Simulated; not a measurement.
```json
{"subject": "The stack of 2H-WSSe under Zr2CCl2 MXene, shifted by two thirds of the diagonal between two gates", "lattice_ang": [[3.3553, 0.0, -0.0], [-1.6777, 2.9058, 0.0], [0.0, 0.0, 55.1692]], "atoms": [["Se", 0.3333, 0.6667, 0.3879], ["W", 1.0, 0.0, 0.4179], ["S", 0.3333, 0.6667, 0.4449], ["Cl", 1.0, 0.0, 0.5025], ["Zr", 0.3333, 0.6667, 0.5352], ["C", 0.6667, 0.3333, 0.5572], ["Zr", 1.0, 0.0, 0.5792], ["Cl", 0.3333, 0.6667, 0.6121]], "method": "plane-wave DFT, r2SCAN-D4, built-in PAW (and 2 further levels or steps)", "program": "unnamed code", "settings_of_one_run": "cutoff 500 eV, 24×24×1 k-mesh, Fermi-Dirac occupations, smearing width 0.02585 eV, 2 layers, gates two, opposite, displacement field 0, PAW set soft 2, distance from the layer to a gate 5 Å", "cost": "8 runs, 35 min in all on 4 threads of Arm Neoverse V1, shared host (the runs of this entry)", "notes": "The program’s warnings: xc potential rough in thin density. The main runs have no spin polarisation; a magnetic state could lie lower and would change these results. Spin-orbit coupling is left out, which matters for the bands of elements this heavy. The MXene’s terminations sit over the metal atoms of its far layer; the site over carbon or nitrogen, which some compounds prefer, was not run.", "results": {"gap_with_uncharged_gates": "none", "electrostatic_distance_between_the_gates": "8.51 Å", "geometric_distance_between_the_gates": "22.4 Å", "gap_at_4p34_v_nm": "none"}}
```

[Logs are printed without paths, hosts, clocks, repeated set-up lines and the standing remarks that a program may print on its own settings, such as how far it seeks lower states.]

[Hosts, paths, dates, database ids (printed as entryN), source tags and the programs' standing remarks are cut or masked in the printed files.]

[Maps of the electrostatic potential energy from the program leave out the sawtooth potential of an applied field or a dipole correction, so their vacuum need not be flat; planar profiles and work functions include it.]
